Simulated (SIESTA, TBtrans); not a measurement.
# Green-function transport: 9 atomic layers of ZnSe(001), Se-terminated, between Au(100) leads (relaxed at zero bias, lead layers held), part 3 of 3

Aim: how much does the transmission of 9 atomic layers of ZnSe(001), Se-terminated, between Au(100) leads (relaxed at zero bias, lead layers held) hang on the level of theory, and what does each level cost? The current runs along the third cell vector; the first and last atoms are layers of the leads.

SIESTA 5.4.2 and TBtrans 5.4.2; PBE, numerical atomic orbitals (DZP), PseudoDojo norm-conserving files converted to PSML; other levels are named step by step (the session's first sound run).

So far, conductance (G₀): step 5 (T(E) at 0 V, case PBE, DZP, periodic) 0.00944. Also open channels of the lead: step 5 1.92.

### Step 6. Self-consistent junction, 0 V, case basis SZP

This step: PBE, numerical atomic orbitals (SZP), PseudoDojo norm-conserving files converted to PSML; periodic run of the junction (SIESTA 5.4.2).

Changed here: basis SZP. A smaller basis is cheaper as a rule and a larger one more complete; the conductance shows what that is worth. The electrode was run again at this level first.

Contents of DEV.fdf:

```
SystemLabel DEV
NumberOfAtoms 35
NumberOfSpecies 3
%block ChemicalSpeciesLabel
  1 79 Au
  2 34 Se
  3 30 Zn
%endblock ChemicalSpeciesLabel
LatticeConstant 1.0 Ang
%block LatticeVectors
  4.170000 0.000000 0.000000
  0.000000 4.170000 0.000000
  0.000000 0.000000 39.455663
%endblock LatticeVectors
AtomicCoordinatesFormat Ang
%block AtomicCoordinatesAndAtomicSpecies
  0.000000 0.000000 1.042500 1
  2.085000 2.085000 1.042500 1
  2.085000 0.000000 3.127500 1
  0.000000 2.085000 3.127500 1
  0.000000 0.000000 5.212500 1
  2.085000 2.085000 5.212500 1
  2.085000 0.000000 7.297500 1
  0.000000 2.085000 7.297500 1
  -0.000000 0.000000 9.309689 1
  2.085000 2.085000 9.303361 1
  2.085000 -0.000000 11.238657 1
  -0.000000 2.085000 11.406051 1
  -0.000000 0.000000 13.263506 2
  2.085000 -0.000000 14.622560 3
  2.085000 2.085000 15.958141 2
  0.000000 2.085000 17.313537 3
  0.000000 -0.000000 18.685514 2
  2.085000 0.000000 20.056094 3
  2.085000 2.085000 21.412783 2
  -0.000000 2.085000 22.748192 3
  0.000000 -0.000000 24.108932 2
  2.085000 0.000000 25.969266 1
  -0.000000 2.085000 26.137852 1
  -0.000000 0.000000 28.079628 1
  2.085000 2.085000 28.087212 1
  2.085000 -0.000000 30.123949 1
  -0.000000 2.085000 30.125763 1
  0.000000 0.000000 32.158163 1
  2.085000 2.085000 32.158163 1
  2.085000 0.000000 34.243163 1
  0.000000 2.085000 34.243163 1
  0.000000 0.000000 36.328163 1
  2.085000 2.085000 36.328163 1
  2.085000 0.000000 38.413163 1
  0.000000 2.085000 38.413163 1
%endblock AtomicCoordinatesAndAtomicSpecies
XC.Functional GGA
XC.Authors PBE
PAO.BasisSize SZP
PAO.EnergyShift 0.01 Ry
PAO.SplitNorm 0.15
Mesh.Cutoff 300 Ry
ElectronicTemperature 300 K
Spin non-polarized
MaxSCFIterations 200
SCF.MustConverge true
SCF.DM.Tolerance 0.0001
SCF.H.Tolerance 0.001 eV
SCF.Mixer.Method Pulay
SCF.Mixer.Weight 0.05
SCF.Mixer.History 10
WriteMullikenPop 1
%block kgrid.MonkhorstPack
  6 0 0 0.0
  0 6 0 0.0
  0 0 2 0.0
%endblock kgrid.MonkhorstPack
%block TS.Elecs
  Left
  Right
%endblock TS.Elecs
%block TS.Elec.Left
  HS ELEC.TSHS
  DM-init bulk
  chemical-potential Left
  semi-inf-direction -A3
  electrode-position 1
  bulk true
  Eta 0.0001 eV
  Out-of-core true
  tbt.Out-of-core false
%endblock TS.Elec.Left
%block TS.Elec.Right
  HS ELEC.TSHS
  DM-init bulk
  chemical-potential Right
  semi-inf-direction +A3
  electrode-position end -1
  bulk true
  Eta 0.0001 eV
  Out-of-core true
  tbt.Out-of-core false
%endblock TS.Elec.Right
%block TS.ChemPots
  Left
  Right
%endblock TS.ChemPots
%block TS.ChemPot.Left
  mu V/2
  contour.eq
    begin
      C-Left
      T-Left
    end
%endblock TS.ChemPot.Left
%block TS.Contour.C-Left
  part circle
  from -150.0 eV + V/2 to -10 kT + V/2
  points 40
  method g-legendre
%endblock TS.Contour.C-Left
%block TS.Contour.T-Left
  part tail
  from prev to inf
  points 10
  method g-fermi
%endblock TS.Contour.T-Left
%block TS.ChemPot.Right
  mu -V/2
  contour.eq
    begin
      C-Right
      T-Right
    end
%endblock TS.ChemPot.Right
%block TS.Contour.C-Right
  part circle
  from -150.0 eV - V/2 to -10 kT - V/2
  points 40
  method g-legendre
%endblock TS.Contour.C-Right
%block TS.Contour.T-Right
  part tail
  from prev to inf
  points 10
  method g-fermi
%endblock TS.Contour.T-Right
TS.Elecs.Neglect.Principal true
TS.Contours.Eq.Pole 2.5 eV
%block TS.Contours.nEq
  neq
%endblock TS.Contours.nEq
%block TS.Contour.nEq.neq
  part line
  from -|V|/2 - 5 kT to |V|/2 + 5 kT
  delta 0.02 eV
  method mid-rule
%endblock TS.Contour.nEq.neq
Diag.ParallelOverK true
SaveElectrostaticPotential true
DM.UseSaveDM true
SolutionMethod diagon
TS.HS.Save true
```

Launch:

```
> OMP_NUM_THREADS=1 mpirun -n 4 siesta DEV.fdf > szp.scf0.out
```

The log of the run:

```text
[...]
initatomlists: Number of atoms, orbitals, and projectors:     35   460   812
siesta: k-grid: Number of k-points = 46
Attempting to read DM from file... Failed...
InitMesh: MESH = 48 x 48 x 432 = 995328
[...]
iscf     Eharris(eV)        E_KS(eV)     FreeEng(eV)     dDmax    Ef(eV) dHmax(eV)
[...]
scf:   25  -144038.861558  -144038.861555  -144038.871576  0.000040 -1.751807  0.004681
   scf:   26  -144038.861557  -144038.861556  -144038.871578  0.000029 -1.751798  0.002253
   scf:   27  -144038.861556  -144038.861556  -144038.871578  0.000021 -1.751829  0.001596
   scf:   28  -144038.861555  -144038.861556  -144038.871578  0.000016 -1.751886  0.000928
[...]
SCF Convergence by DM+H criterion
max |DM_out - DM_in|         :     0.0000164858
max |H_out - H_in|      (eV) :     0.0009283993
SCF cycle converged after 28 iterations
siesta:         Total = -144038.861556
siesta:         Fermi =      -1.751886
Job completed
```

It took 4.8 min on 4 MPI ranks of Arm Neoverse N1, shared host; peak memory 1.1 GiB.

Numbers from this step:

| Property | Result |
| --- | --- |
| free energy | -144038.8716 eV |
| Fermi energy | -1.752 eV |
| orbitals | 460 |
| lead step | -0.02338 eV |

Counted from each run's Fermi level, the end layer's on-site energies lie 0.023 eV from those of the bulk electrode, a small step on average. The largest force on an atom between the electrode layers is 0.44 eV/Å.

### Step 7. T(E) at 0 V, case basis SZP

This step: PBE, numerical atomic orbitals (SZP), PseudoDojo norm-conserving files converted to PSML; Hamiltonian of the periodic cell between leads' self-energies (TBtrans 5.4.2).

Contents of TBT.fdf:

```
TS.Voltage 0 eV
TBT.HS DEV.TSHS
%block TBT.k
  12 0 0 0.0
  0 12 0 0.0
  0 0 1 0.0
%endblock TBT.k
%block TBT.Contour.line
  from -1.02 eV to 1.02 eV
  delta 0.04 eV
  method mid-rule
%endblock TBT.Contour.line
TBT.T.Bulk true
TBT.DOS.Gf true
TBT.T.Eig 0
TBT.Elecs.Eta 0.0001 eV
%include DEV.fdf
```

Launch:

```
> OMP_NUM_THREADS=1 mpirun -n 4 tbtrans TBT.fdf > szp.tbt0.out
```

The log of the run:

```text
[set-up: chosen lines alone; mixer, timer, moment and ruler lines and repeats of a warning are left out throughout]
                           *  WELCOME TO TBtrans  *
reinit: Reading from file TBT.fdf
reinit: System Label: DEV
tbt: Number of transport k-points = 74
tbt: Electronic temperature (reference)             =  300.0000 K
tbt: No applied bias
tbt:           >> Electrodes <<
tbt: >> Left
tbt:   Chemical shift                               =    0.000000 eV
tbt:   Electronic temperature                       =  300.000000 K
[...]
tbt:   Electronic temperature                       =  300.000000 K
tbt:   Electrode self-energy imaginary Eta          =  0.1000E-03 eV
ts:              >> TBtrans contour <<
 Left principal cell is perfect!
 Right principal cell is perfect!
Region (19): [A]-device
  [ 9 -- 27 ]
  [ 1 -- 8 ]
  [ 9 -- 14 ]
  [ 28 -- 35 ]
  [ 22 -- 27 ]
Region (5): [TRI] device region
tbt: [memory] sum of electrode and sparse: 5.806 MB
tbt: Estimated file size of DEV.TBT.nc: 6.673 MB
[...]
Currents (ensure entire Fermi function window):
Left -> Right, V [V] / I [A]:  0.00000     V /  0.00000     A
Left -> Right, V [V] / P [W]:  0.00000     V /  0.00000     W
```

Run time: 3.4 min. Hardware: 4 MPI ranks; peak memory 0.19 GiB.

This step gave:

```
transmission at the Fermi level : 0.003559
open channels of the lead       : 1.868
conductance                     : 0.003574 G₀
conductance per area            : 1.59e12 S/m²
thermopower                     : 6.642 μV/K
```

One spin. The transmission by energy, zero at the Fermi level:

| energy (eV) | transmission |
| --- | --- |
| -1.000 | 0.0200 |
| -0.920 | 0.0132 |
| -0.880 | 0.0156 |
| -0.800 | 0.0173 |
| -0.720 | 0.0326 |
| -0.640 | 0.0316 |
| -0.600 | 0.0182 |
| -0.520 | 0.00671 |
| -0.440 | 0.0114 |
| -0.400 | 0.0167 |
| -0.360 | 0.00757 |
| -0.320 | 0.00597 |
| -0.240 | 0.00484 |
| -0.160 | 0.00425 |
| -0.120 | 0.00403 |
| -0.040 | 0.00370 |
| 0.000 | 0.00356 |
| 0.040 | 0.00344 |
| 0.120 | 0.00325 |
| 0.160 | 0.00318 |
| 0.240 | 0.00306 |
| 0.320 | 0.00298 |
| 0.360 | 0.00296 |
| 0.440 | 0.00294 |
| 0.520 | 0.00295 |
| 0.600 | 0.00300 |
| 0.640 | 0.00304 |
| 0.720 | 0.00316 |
| 0.800 | 0.00330 |
| 0.880 | 0.00345 |
| 0.920 | 0.00354 |
| 1.000 | 0.00373 |

The conductance is 0.00357 G0, 0.38 times that of the case PBE, DZP, periodic. The thermopower is positive, since T(E) falls through the Fermi level. Per area that is a resistance of 0.628 Ω µm².

### Step 8. The ladder of levels

This step: transmission of one junction over levels of basis, functional and code, with cost (SIESTA post-processed).

The levels are set side by side. They share one geometry, unless a row names other leads, so they differ by the settings that each row names.

Times from shared hosts. Ladder, by row:

| level | program | T at E_F, sum over listed spins | conductance (G0) | r.m.s. of T(E) from the first row | core-minutes, all zero-bias steps |
| --- | --- | --- | --- | --- | --- |
| PBE, DZP, periodic | TBtrans | 0.009397 | 0.009443 | 0 | 90.29 |
| basis SZP | TBtrans | 0.003559 | 0.003574 | 0.01101 | 33.5 |

1e-10 stands for smaller values and for energies where a level's lead has no channel. The transmission by energy, zero at the Fermi level:

| energy (eV) | PBE, DZP, periodic | basis SZP |
| --- | --- | --- |
| -1.000 | 0.0430 | 0.0200 |
| -0.920 | 0.0237 | 0.0132 |
| -0.800 | 0.0230 | 0.0173 |
| -0.720 | 0.0391 | 0.0326 |
| -0.600 | 0.0255 | 0.0182 |
| -0.560 | 0.0350 | 0.00848 |
| -0.520 | 0.0207 | 0.00671 |
| -0.440 | 0.0218 | 0.0114 |
| -0.360 | 0.0189 | 0.00757 |
| -0.320 | 0.0152 | 0.00597 |
| -0.240 | 0.0112 | 0.00484 |
| -0.160 | 0.0101 | 0.00425 |
| -0.040 | 0.00950 | 0.00370 |
| 0.000 | 0.00940 | 0.00356 |
| 0.040 | 0.00933 | 0.00344 |
| 0.160 | 0.00935 | 0.00318 |
| 0.240 | 0.00952 | 0.00306 |
| 0.320 | 0.00983 | 0.00298 |
| 0.440 | 0.0106 | 0.00294 |
| 0.520 | 0.0113 | 0.00295 |
| 0.600 | 0.0123 | 0.00300 |
| 0.720 | 0.0152 | 0.00316 |
| 0.800 | 0.0175 | 0.00330 |
| 0.920 | 0.0220 | 0.00354 |
| 1.000 | 0.0270 | 0.00373 |

### Step 9. Results

```json
{"conductance, PBE, DZP, periodic": "0.00944 G₀", "conductance, basis SZP": "0.00357 G₀", "largest force component left on a free atom in the relaxation shown, at its settings": "0.0539 eV/Å"}
```

What this shows: The conductance is 0.00944 G0 by PBE, DZP, periodic and spans 0.00357 (basis SZP) to 0.00944 G0 (PBE, DZP, periodic) over the 2 levels of the ladder counted here; side tests aren't counted. So the choice decides the result. In the case PBE, DZP, periodic the junction passes 0.49 % of what the lead's channels allow. Among rungs that give a conductance the cost spans 34 to 90 core-minutes on shared hosts, where costs within about 30 % count as alike and the number of cycles enters too; no other level comes within 10 % of the conductance by PBE, DZP, periodic. The transverse mesh and the energy step were not refined, so the conductance is not shown to be converged. The barrier is strained to the lead's lattice, with one termination and registry; semilocal functionals give it too small a gap. Spin-orbit coupling is left out. Of the session's 8 records, 1 is not shown: repeated electrode runs and relaxations, cycles of the same form as earlier ones, some side tests of settings, or summaries that rest on unsound runs.

[Logs are printed without paths, hosts, clocks, repeated set-up lines and the standing remarks that a program may print on its own settings, such as how far it seeks lower states.]

[Hosts, paths, dates, database ids (printed as entryN), source tags and the programs' standing remarks are cut or masked in the printed files.]

[The hand estimate by Mott's formula is printed only where it lies within 25 % of the full integral.]
